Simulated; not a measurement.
# Thickness series of a TaC/SiC/TaN junction

Wanted: T(E), the conductance and its decay constant for TaC/SiC/TaN. The lower electrode is TaC rock salt(001), the upper one TaN rock salt(001); the barrier is SiC zinc blende(001) (Si and Si faces). In the first transport cell, after relaxation, the nearest pair of electrode and barrier is Ta–Si at 2.76 Å, at a slant, at the lower face and Ta–Si at 2.85 Å, at a slant, at the upper one. All share a net of side 3.097 Å, which strains the lower electrode by -2.2 %, the upper one by -0.9 % and the barrier by +0.0 %, against typed lattice constants near PBE's. The first steps treat the bulk electrodes alone.

Calculated with an electronic-structure code; PBE DFT, plane waves, PAW files, in the first sound run; inputs show where later runs differ.

### 1. Set-up

Symmetry: I4/mmm, No. 139, tetragonal system. Conventional cell: a = 3.097 Å, b = 3.097 Å, c = 4.550 Å, α = 90.00°, β = 90.00°, γ = 90.00°. Nearest to C lie 6 Ta at 2.19 to 2.28 Å. Ta has 6 C at 2.19 to 2.28 Å nearest. Farther neighbours are not listed.

Coordinates:

```cif
data_structure
_symmetry_space_group_name_H-M 'P 1'
_symmetry_Int_Tables_number 1
_cell_length_a 3.0970
_cell_length_b 3.0970
_cell_length_c 4.5501
_cell_angle_alpha 90.000
_cell_angle_beta 90.000
_cell_angle_gamma 90.000
_cell_volume 43.64
loop_
_atom_site_label
_atom_site_type_symbol
_atom_site_fract_x
_atom_site_fract_y
_atom_site_fract_z
_atom_site_occupancy
C1 C 0.00000 0.00000 0.00000 1
Ta2 Ta 0.50000 0.50000 0.00000 1
C3 C 0.50000 0.50000 0.50000 1
Ta4 Ta 0.00000 0.00000 0.50000 1
```

### 2. Layer spacing of the electrode, electrode TaC rock salt(001)

The electrode is held to the junction's net and relaxed along the normal; its spacing is used for the ideal lead layers.

Input file input.yaml:

```yaml
crystal:
  lattice:
    - [3.097, 0.0, 0.0]
    - [0.0, 3.097, 0.0]
    - [0.0, 0.0, 4.5501264181]
  atoms:
    - { symbol: C, position: [0.0, 0.0, 0.0] }
    - { symbol: Ta, position: [0.5, 0.5, 0.0] }
    - { symbol: C, position: [0.5, 0.5, 0.5] }
    - { symbol: Ta, position: [0.0, 0.0, 0.5] }
kpoints:
  mp_grid: { grid: [12, 12, 7] }
scf:
  occupations: { method: fermi_dirac, width: 0.1 }
  max_iter: 150
hamiltonian:
  xc: pbe
relax:
  f_tol: 0.01
  max_steps: 40
  cell: { fix: [a, b, angles] }
```

On the command line:

```
dft run input.yaml --threads 4 --pin off --max-ram 12288MiB --backend cpu --events-out ev --progress --plain --runs-dir out
```

Numbers of over 12 decimals in the logs are rounded to 6 here.

Log:

```text
Engine: dft, aarch64-unknown-linux-gnu
Pseudopotentials: kind: paw
Pseudopotential: C, paw, valence charge 4, recommended cutoff 420 eV (normal), C.paw
Pseudopotential: Ta, paw, valence charge 13, recommended cutoff 420 eV (normal), Ta.paw
Functional definition: PBE
  parameter kappa = 0.804
  parameter beta = 0.066725
  exchange = pbe_x(kappa = kappa, mu = beta*pi^2/3)
  correlation = pbe_c(beta = beta)
Crystal: 4 atoms, lattice volume = 43.642 Å³
Basis set: ecut = 420 eV, 855 PW (Γ), exchange–correlation on 48×48×64 points (8 copies of the dense FFT grid, shifted against one another)
Bands: 21, of which v1, the nominal top of the filled ones, is band 17 counted from 1 (16 counted from 0)
Symmetry: 32 space group operations
Space group: I4/mmm (ITA 139), of the structure as read, at distance tolerance 3.5e-5 Å
k-points: 112 of 1008
Non-local potential: C, projectors of the file, l = 0: 2, l = 1: 2, l = 2: 1
Non-local potential: Ta, projectors of the file, l = 0: 3, l = 1: 2, l = 2: 2, l = 3: 1
PAW form: soft (Blöchl's): semilocal exchange-correlation on the pseudo side does not see the compensation charge
PAW one-centre angular grid: C, 110 points (default); XC on 64 Gauss nodes
PAW one-centre angular grid: Ta, 590 points (default); XC on 64 Gauss nodes
Initial density: superposition of atomic densities (neutral atoms: chi_scale 0, normalization atom), corrected by the library's trained network
Initial wavefunctions: pseudopotential atomic-orbital guess
Functional: x = pbe(κ = 0.804, μ = 0.219515), c = pbe(β = 0.066725)
SCF iter   1: F=—  HF=-20368.679788 eV  |F-HF|=—  |Δ(HF+E_count)|=         —  Δρ=1.74e-3  dr2=6.83e-4  ethr=1.77e-3  ⟨swp⟩=5.2  Hψ=22942  notcnv=0  defer=33
automatic band count: the SCF goes on with 25 bands, as 21 were too few: the levels above may hold too much charge
preconditioner: auto → Kerker (q_TF=auto, 2.617 Å⁻¹)  [metal: Δε(μ)=0.017 eV  Ē_g=9.999 eV  σ=0.100 eV  W_gap=0.04  n_scr=14 (ndim 8)  ℏωp=23.8 eV  f_vac=0.000  D(μ)=1.17/eV (n_scr^D=6)]
SCF iter   2: F=—  HF=-20368.679610 eV  |F-HF|=—  |Δ(HF+E_count)|=   1.78e-4  Δρ=1.02e-3  dr2=1.85e-4  ethr=2.01e-6  ⟨swp⟩=2.2  Hψ=5472  notcnv=0  defer=31
SCF iter   3: F=—  HF=-20368.679802 eV  |F-HF|=—  |Δ(HF+E_count)|=   1.91e-4  Δρ=2.12e-4  dr2=9.43e-6  ethr=5.45e-7  ⟨swp⟩=2.0  Hψ=3625  notcnv=0  defer=31
SCF iter   4: F=—  HF=-20368.679826 eV  |F-HF|=—  |Δ(HF+E_count)|=   2.42e-5  Δρ=6.04e-5  dr2=1.36e-6  ethr=2.77e-8  ⟨swp⟩=2.1  Hψ=3614  notcnv=0  defer=31
iter 5 did not close the SCF: its close was put off for the readings that it lacked (scf_convergence_deferred on its scf_iter line)
SCF iter   5: F=-20368.679826 eV  HF=-20368.679826 eV  |F-HF|=7.72e-9  |Δ(HF+E_count)|=   1.96e-7  Δρ=1.71e-5  dr2=6.64e-8  ethr=4.01e-9  ⟨swp⟩=2.0  Hψ=3687  notcnv=0  defer=31
SCF iter   6: F=-20368.679826 eV  HF=-20368.679826 eV  |F-HF|=1.42e-10  |Δ(HF+E_count)|=   6.62e-9  Δρ=1.91e-6  dr2=1.02e-9  ethr=1.95e-10  ⟨swp⟩=2.3  Hψ=8771  notcnv=0
SCF 1 converged in 6 iterations: F = -20368.679826 eV  dr2 = 1.02e-9
  greatest PAW one-centre occupation: 0.999 electrons in one spin orbital (limit 2), on the Ta atom at site 3 (counted from 0), in its partial waves of l = 0
relax step   1: F+E_penalty+E_count = -20368.67982621 eV  Δ(F+E_penalty+E_count) = +0.000e0 eV  max|allowed force component| = 7.013e-30 eV/Å  Δτ_max = 0.0000 Å  P = +10.252 GPa  Ω = 43.642 Å³  fix = [a, b, alpha, beta, gamma]  reactions: a +18.609, b +18.609 GPa  (6 SCF iters, dr2 threshold 1.00e-7 eV, accepted)
Crystal: 4 atoms, lattice volume = 43.115 Å³
Basis set: ecut = 420 eV, 831 PW (Γ), exchange–correlation on 48×48×64 points (8 copies of the dense FFT grid, shifted against one another)
Bands: 25, of which v1, the nominal top of the filled ones, is band 17 counted from 1 (16 counted from 0)
Initial density: handed on by an earlier stage of this run
Initial wavefunctions: those handed on with the density
iter 1 solved again at ethr=1.42e-5 eV; its pass at ethr=3.10e-3 eV (dr2=4.84e-3 eV) is discarded
SCF iter   1: F=—  HF=-20368.689399 eV  |F-HF|=—  |Δ(HF+E_count)|=         —  Δρ=3.45e-3  dr2=4.89e-3  ethr=1.42e-5  ⟨swp⟩=1.4  Hψ=15059  notcnv=0
preconditioner: auto → Kerker (q_TF=auto, 2.622 Å⁻¹)  [metal: Δε(μ)=0.022 eV  Ē_g=10.110 eV  σ=0.100 eV  W_gap=0.06  n_scr=14 (ndim 8)  ℏωp=24.0 eV  f_vac=0.000  D(μ)=1.18/eV (n_scr^D=6)]
SCF iter   2: F=—  HF=-20368.688183 eV  |F-HF|=—  |Δ(HF+E_count)|=   1.22e-3  Δρ=1.59e-3  dr2=9.30e-4  ethr=1.42e-5  ⟨swp⟩=2.0  Hψ=3327  notcnv=0
SCF iter   3: F=—  HF=-20368.687839 eV  |F-HF|=—  |Δ(HF+E_count)|=   3.44e-4  Δρ=4.41e-4  dr2=8.28e-5  ethr=2.74e-6  ⟨swp⟩=2.1  Hψ=3714  notcnv=0
SCF iter   4: F=—  HF=-20368.687812 eV  |F-HF|=—  |Δ(HF+E_count)|=   2.66e-5  Δρ=7.36e-5  dr2=1.04e-6  ethr=2.44e-7  ⟨swp⟩=2.8  Hψ=4579  notcnv=0
SCF iter   5: F=-20368.687813 eV  HF=-20368.687813 eV  |F-HF|=1.52e-8  |Δ(HF+E_count)|=   1.54e-7  Δρ=9.60e-6  dr2=3.50e-8  ethr=1.18e-9  ⟨swp⟩=4.0  Hψ=8125  notcnv=0
SCF 2 converged in 5 iterations: F = -20368.687813 eV  dr2 = 3.50e-8
relax step   2: F+E_penalty+E_count = -20368.68781258 eV  Δ(F+E_penalty+E_count) = -7.986e-3 eV  max|allowed force component| = 6.027e-30 eV/Å  Δτ_max = 0.0000 Å  P = +14.245 GPa  Ω = 43.115 Å³  energy of the carried Pulay correction = +9.879e-4 eV  fix = [a, b, alpha, beta, gamma]  reactions: a +20.164, b +20.164 GPa  (5 SCF iters, dr2 threshold 4.00e-7 eV, accepted)
Crystal: 4 atoms, lattice volume = 43.258 Å³
iter 1 solved again at ethr=1.00e-6 eV; its pass at ethr=3.10e-3 eV (dr2=3.41e-4 eV) is discarded
SCF iter   1: F=—  HF=-20368.688665 eV  |F-HF|=—  |Δ(HF+E_count)|=         —  Δρ=9.50e-4  dr2=3.71e-4  ethr=1.00e-6  ⟨swp⟩=2.0  Hψ=14346  notcnv=0
preconditioner: auto → Kerker (q_TF=auto, 2.621 Å⁻¹)  [metal: Δε(μ)=0.010 eV  Ē_g=10.068 eV  σ=0.100 eV  W_gap=0.02  n_scr=14 (ndim 8)  ℏωp=24.0 eV  f_vac=0.000  D(μ)=1.18/eV (n_scr^D=6)]
SCF iter   2: F=—  HF=-20368.688586 eV  |F-HF|=—  |Δ(HF+E_count)|=   7.93e-5  Δρ=4.34e-4  dr2=6.91e-5  ethr=1.00e-6  ⟨swp⟩=2.1  Hψ=3384  notcnv=0
SCF iter   3: F=—  HF=-20368.688560 eV  |F-HF|=—  |Δ(HF+E_count)|=   2.58e-5  Δρ=1.24e-4  dr2=6.57e-6  ethr=2.03e-7  ⟨swp⟩=2.1  Hψ=3639  notcnv=0
SCF iter   4: F=-20368.688557 eV  HF=-20368.688557 eV  |F-HF|=1.00e-9  |Δ(HF+E_count)|=   2.58e-6  Δρ=2.06e-5  dr2=8.63e-8  ethr=1.18e-9  ⟨swp⟩=3.2  Hψ=11229  notcnv=0
SCF 3 converged in 4 iterations: F = -20368.688557 eV  dr2 = 8.63e-8
relax step   3: F+E_penalty+E_count = -20368.68855747 eV  Δ(F+E_penalty+E_count) = -7.449e-4 eV  max|allowed force component| = 3.491e-29 eV/Å  Δτ_max = 0.0000 Å  P = +13.116 GPa  Ω = 43.258 Å³  energy of the carried Pulay correction = +7.185e-4 eV  fix = [a, b, alpha, beta, gamma]  reactions: a +19.733, b +19.733 GPa  (4 SCF iters, dr2 threshold 4.00e-7 eV, accepted)
[...]
relax step   4: F+E_penalty+E_count = -20368.68857258 eV  Δ(F+E_penalty+E_count) = -1.511e-5 eV  max|allowed force component| = 3.944e-31 eV/Å  Δτ_max = 0.0000 Å  P = +13.168 GPa  Ω = 43.252 Å³  energy of the carried Pulay correction = +7.310e-4 eV  fix = [a, b, alpha, beta, gamma]  reactions: a +19.754, b +19.754 GPa  (3 SCF iters, dr2 threshold 3.48e-8 eV, accepted)
Initial wavefunctions: pseudopotential atomic-orbital guess (no wavefunctions were taken with the density)
iter 1 solved again at ethr=4.41e-8 eV; its pass at ethr=3.10e-3 eV (dr2=1.50e-5 eV) is discarded
SCF iter   1: F=—  HF=-20368.687862 eV  |F-HF|=—  |Δ(HF+E_count)|=         —  Δρ=4.37e-5  dr2=1.32e-7  ethr=4.41e-8  ⟨swp⟩=3.1  Hψ=19713  notcnv=0
SCF iter   2: F=—  HF=-20368.687875 eV  |F-HF|=—  |Δ(HF+E_count)|=   1.34e-5  Δρ=2.34e-5  dr2=3.15e-8  ethr=3.89e-10  ⟨swp⟩=2.0  Hψ=4608  notcnv=0
SCF iter   3: F=—  HF=-20368.687875 eV  |F-HF|=—  |Δ(HF+E_count)|=   6.61e-8  Δρ=3.21e-6  dr2=7.29e-10  ethr=9.25e-11  ⟨swp⟩=2.0  Hψ=3748  notcnv=0
SCF iter   4: F=-20368.687875 eV  HF=-20368.687875 eV  |F-HF|=1.09e-11  |Δ(HF+E_count)|=   1.14e-9  Δρ=4.24e-7  dr2=1.95e-11  ethr=1.00e-12  ⟨swp⟩=3.0  Hψ=10899  notcnv=0
SCF 5 converged in 4 iterations: F = -20368.687875 eV  dr2 = 1.95e-11
relax step   5: F+E_penalty+E_count = -20368.68787514 eV  Δ(F+E_penalty+E_count) = +6.974e-4 eV  max|allowed force component| = 2.699e-30 eV/Å  Δτ_max = 0.0000 Å  P = +13.148 GPa  Ω = 43.252 Å³  fix = [a, b, alpha, beta, gamma]  reactions: a +19.741, b +19.741 GPa  stress off target by 3.72e-2 GPa on what of the cell is left free  SCF on the basis re-selected at this cell (its energy is not comparable with the rows above)  (4 SCF iters)
basis re-selected at this cell: Δ(F+E_penalty+E_count) = +6.974e-4 eV, ΔP = -0.020 GPa vs the last step (what re-selecting the basis moved, of the pressure what is left beyond the Pulay correction that the steps carried, after the strain that the cell walked since its last selection, with what the two solves' SCF thresholds leave and, on support functions, any second-order correction that the steps lacked; it is no m [...]
SCF converged after 4 iterations
Free energy (F): -20368.687875 eV
Harris-Foulkes:  -20368.687875 eV  (|F-HF|=1.09e-11)
Internal energy: -20368.650042 eV  (E = F + TS)
E sigma→0 (E₀):  -20368.668959 eV
Entropy (-TS):   -0.037833 eV (-9.458 meV/atom)
Fermi energy:    20.515812 eV
--- Per-component energies (eV) ---
  E_band       = -112.736521
  E_kinetic    = 918.200809
  E_local      = -1079.343781  (includes V_loc(G=0)·N_el)
  E_nonlocal   = 82.868147
  E_hartree    = 369.759056
  E_xc         = -537.573172
  E_vxc        = -533.292411  (∫ρ·V_xc dr)
  E_paw        = -16992.457823  (= ΣΔE_a)
  E_vpaw       = -240.687637  (= ΣTr[D̂ρ^β])
  E_aug_tail   = 0.000323  (compensation charges beyond the density's cutoff)
  E_ewald      = -3130.103602
  E_smearing   = -0.037833  (= −TS)
  E_closure    = 0.000000  (closes the sum)
  Σ components = -20368.687875   (vs F -20368.687875, Δ=0.00e0)
--- Forces (eV/Å), atoms counted from 1 ---
  atom   1  C     -0.00000000    -0.00000000     0.00000000
  atom   2  Ta     0.00000000     0.00000000     0.00000000
  atom   3  C      0.00000000    -0.00000000     0.00000000
  atom   4  Ta     0.00000000     0.00000000     0.00000000
  max |Σ_I F_I| component: 6.56e-30 eV/Å
--- Stress (GPa, compression-positive) ---
       19.740891       0.000000       0.000000
        0.000000      19.740891       0.000000
        0.000000       0.000000      -0.037246
  P = ⅓ Tr σ = 13.1482 GPa (131.482 kbar)
--- Relaxed structure (4 steps of the walk, 4 accepted, 1 SCFs on fresh bases) ---
  F+E_penalty+E_count = -20368.68787514 eV   max|allowed force component| = 2.699e-30 eV/Å   (the final SCF, on the basis selected at the relaxed cell)
  cell:  # Å, volume = 43.2516 Å³
    - [3.097, 0, 0.0]
    - [0, 3.097, 0.0]
    - [0.0, 0.0, 4.509405]
  atoms:
    - { symbol: C, position: [0, 0, 0.0] }
    - { symbol: Ta, position: [0.5, 0.5, 0.0] }
    - { symbol: C, position: [0.5, 0.5, 0.5] }
    - { symbol: Ta, position: [0, 0, 0.5] }
```

Run time: 7.4 s. Hardware: 4 threads of Arm Neoverse V1, shared host; peak memory 0.41 GiB; 26 s of CPU time.

Relaxation path:

```
step  energy less that of the first step (eV)  largest force component (eV/Å)  pressure (GPa)  volume (Å³)
   1                                   0.0000                          0.0000           10.25        43.64
   2                                  -0.0080                          0.0000           14.24        43.12
   3                                  -0.0087                          0.0000           13.12        43.26
   4                                  -0.0087                          0.0000           13.17        43.25
  5*                                  -0.0080                          0.0000           13.15        43.25
```

Relaxation steps marked * repeat the geometry before them on a plane-wave basis chosen anew for their cell, so energy and pressure can jump there.

The run keeps the 32 symmetry operations that it works with, so distortions that break them were not tested.

```
conventional cell, symmetrised  before  after  change
                         a (Å)   3.097  3.097  +0.0 %
                         b (Å)   3.097  3.097  +0.0 %
                         c (Å)   4.550  4.509  -0.9 %
              volume (Å³/atom)   10.91  10.81  -0.9 %
```

The relaxed structure:

```xyz
4
Lattice="3.0970 0.0000 0.0000 0.0000 3.0970 0.0000 0.0000 0.0000 4.5094" Properties=species:S:1:pos:R:3 pbc="T T T"
C     0.0000    0.0000    0.0000
Ta    1.5485    1.5485    0.0000
C     1.5485    1.5485    2.2547
Ta    0.0000    0.0000    2.2547
```

This step gave:

```
free energy  : -20368.6879 eV
Fermi energy : 20.52 eV
pressure     : 13.15 GPa
```

The cell shrank by 0.9 % in volume.

### 3. The strained electrode, electrode TaN rock salt(001)

System of this step: TaN. Symmetry: I4/mmm, No. 139, tetragonal system. The conventional cell has a = 3.097 Å, b = 3.097 Å, c = 4.448 Å, α = 90.00°, β = 90.00°, γ = 90.00°. Nearest to N lie 6 Ta at 2.19 to 2.22 Å. Ta has 6 N at 2.19 to 2.22 Å nearest. Farther neighbours and most contacts between anions are not listed.

The electrode is held to the junction's net and relaxed along the normal; its spacing is used for the ideal lead layers.

input.yaml, the sections that differ from step 2:

```yaml
crystal:
  lattice:
    - [3.097, 0.0, 0.0]
    - [0.0, 3.097, 0.0]
    - [0.0, 0.0, 4.4481264181]
  atoms:
    - { symbol: "N", position: [0.0, 0.0, 0.0] }
    - { symbol: Ta, position: [0.5, 0.5, 0.0] }
    - { symbol: "N", position: [0.5, 0.5, 0.5] }
    - { symbol: Ta, position: [0.0, 0.0, 0.5] }
# kpoints, scf, hamiltonian, relax: as in step 2
```

Log:

```text
[...]
Crystal: 4 atoms, lattice volume = 42.664 Å³
Basis set: ecut = 420 eV, 831 PW (Γ), exchange–correlation on 48×48×60 points (8 copies of the dense FFT grid, shifted against one another)
Bands: 22, of which v1, the nominal top of the filled ones, is band 18 counted from 1 (17 counted from 0)
Symmetry: 32 space group operations
[...]
k-points: 112 of 1008
[...]
SCF iter   1: F=—  HF=-20635.851614 eV  |F-HF|=—  |Δ(HF+E_count)|=         —  Δρ=2.08e-3  dr2=1.25e-3  ethr=1.77e-3  ⟨swp⟩=5.4  Hψ=23390  notcnv=0  defer=4
[...]
SCF iter   6: F=-20635.851773 eV  HF=-20635.851773 eV  |F-HF|=2.26e-10  |Δ(HF+E_count)|=   7.16e-9  Δρ=1.59e-6  dr2=5.97e-10  ethr=2.39e-11  ⟨swp⟩=2.0  Hψ=8425  notcnv=0
SCF 1 converged in 6 iterations: F = -20635.851773 eV  dr2 = 5.97e-10
[...]
relax step   1: F+E_penalty+E_count = -20635.85177316 eV  Δ(F+E_penalty+E_count) = +0.000e0 eV  max|allowed force component| = 2.761e-29 eV/Å  Δτ_max = 0.0000 Å  P = +3.631 GPa  Ω = 42.664 Å³  fix = [a, b, alpha, beta, gamma]  reactions: a +6.639, b +6.639 GPa  (6 SCF iters, dr2 threshold 1.00e-7 eV, accepted)
Crystal: 4 atoms, lattice volume = 42.507 Å³
Bands: 26, of which v1, the nominal top of the filled ones, is band 18 counted from 1 (17 counted from 0)
[...]
SCF iter   6: F=-20635.853363 eV  HF=-20635.853363 eV  |F-HF|=3.64e-12  |Δ(HF+E_count)|=  2.95e-10  Δρ=3.22e-7  dr2=3.10e-11  ethr=1.74e-12  ⟨swp⟩=1.0  Hψ=7465  notcnv=0
SCF 2 converged in 6 iterations: F = -20635.853363 eV  dr2 = 3.10e-11
relax step   2: F+E_penalty+E_count = -20635.85336340 eV  Δ(F+E_penalty+E_count) = -1.590e-3 eV  max|allowed force component| = 4.031e-29 eV/Å  Δτ_max = 0.0000 Å  P = +4.841 GPa  Ω = 42.507 Å³  energy of the carried Pulay correction = +4.875e-4 eV  fix = [a, b, alpha, beta, gamma]  reactions: a +7.180, b +7.180 GPa  (6 SCF iters, dr2 threshold 4.00e-7 eV, accepted)
Crystal: 4 atoms, lattice volume = 42.517 Å³
[...]
SCF iter   6: F=-20635.853337 eV  HF=-20635.853337 eV  |F-HF|=1.46e-11  |Δ(HF+E_count)|=  7.28e-12  Δρ=3.02e-8  dr2=1.84e-13  ethr=1.00e-12  ⟨swp⟩=1.0  Hψ=6272  notcnv=0
SCF 3 converged in 6 iterations: F = -20635.853337 eV  dr2 = 1.84e-13
relax step   3: F+E_penalty+E_count = -20635.85333713 eV  Δ(F+E_penalty+E_count) = +2.627e-5 eV  max|allowed force component| = 7.087e-30 eV/Å  Δτ_max = 0.0000 Å  P = +4.762 GPa  Ω = 42.517 Å³  energy of the carried Pulay correction = +4.563e-4 eV  fix = [a, b, alpha, beta, gamma]  reactions: a +7.146, b +7.146 GPa  (6 SCF iters, dr2 threshold 6.63e-8 eV, accepted)
[...]
SCF iter   9: F=-20635.852967 eV  HF=-20635.852967 eV  |F-HF|=3.64e-12  |Δ(HF+E_count)|=    0.00e0  Δρ=4.20e-10  dr2=1.98e-17  ethr=1.00e-12  ⟨swp⟩=1.1  Hψ=6294  notcnv=0
SCF 4 converged in 9 iterations: F = -20635.852967 eV  dr2 = 1.98e-17
relax step   4: F+E_penalty+E_count = -20635.85296716 eV  Δ(F+E_penalty+E_count) = +3.700e-4 eV  max|allowed force component| = 7.174e-30 eV/Å  Δτ_max = 0.0000 Å  P = +4.747 GPa  Ω = 42.517 Å³  fix = [a, b, alpha, beta, gamma]  reactions: a +7.136, b +7.136 GPa  stress off target by 3.18e-2 GPa on what of the cell is left free  SCF on the basis re-selected at this cell (its energy is not comparable with the rows above)  (9 SCF iters)
[...]
SCF converged after 9 iterations
Free energy (F): -20635.852967 eV
[...]
Internal energy: -20635.797877 eV  (E = F + TS)
E sigma→0 (E₀):  -20635.825422 eV
Entropy (-TS):   -0.055090 eV (-13.773 meV/atom)
Fermi energy:    21.695085 eV
[...]
--- Stress (GPa, compression-positive) ---
        7.135684       0.000000       0.000000
       -0.000000       7.135684       0.000000
        0.000000       0.000000      -0.031754
  P = ⅓ Tr σ = 4.7465 GPa (47.465 kbar)
--- Relaxed structure (3 steps of the walk, 3 accepted, 1 SCFs on fresh bases) ---
[...]
cell:  # Å, volume = 42.5169 Å³
    - [3.097, 0.0, 0.0]
    - [0.0, 3.097, 0.0]
    - [0.0, 0.0, 4.432812]
  atoms:
    - { symbol: N, position: [0, 0, 0] }
    - { symbol: Ta, position: [0.5, 0.5, 0] }
    - { symbol: N, position: [0.5, 0.5, 0.5] }
    - { symbol: Ta, position: [0, 0, 0.5] }
```

Elapsed: 6.7 s, on 4 threads; peak memory 0.41 GiB; 25 s of CPU time.

Relaxation path:

```
step  energy less that of the first step (eV)  largest force component (eV/Å)  pressure (GPa)  volume (Å³)
   1                                   0.0000                          0.0000            3.63        42.66
   2                                  -0.0016                          0.0000            4.84        42.51
   3                                  -0.0016                          0.0000            4.76        42.52
  4*                                  -0.0012                          0.0000            4.75        42.52
```

Relaxation steps marked * repeat the geometry before them on a plane-wave basis chosen anew for their cell, so energy and pressure can jump there.

Forces are held to the 32 operations that the run works with; a distortion that breaks them can't arise in this run.

```csv
"conventional cell, symmetrised",before,after,change
a (Å),3.097,3.097,+0.0 %
b (Å),3.097,3.097,+0.0 %
c (Å),4.448,4.433,-0.3 %
volume (Å³/atom),10.67,10.63,-0.3 %
```

The relaxed structure:

```xyz
4
Lattice="3.0970 0.0000 0.0000 0.0000 3.0970 0.0000 0.0000 0.0000 4.4328" Properties=species:S:1:pos:R:3 pbc="T T T"
N     0.0000    0.0000    0.0000
Ta    1.5485    1.5485    0.0000
N     1.5485    1.5485    2.2164
Ta    0.0000    0.0000    2.2164
```

This step gave:

* free energy: -20635.8530 eV
* Fermi energy: 21.70 eV
* pressure: 4.747 GPa

(Continued in part 2 of 7.)

[Logs are printed without paths, hosts, clocks, repeated set-up lines and the standing remarks that a program may print on its own settings, such as how far it seeks lower states.]

[Hosts, paths, dates, database ids (printed as entryN), source tags and the programs' standing remarks are cut or masked in the printed files.]
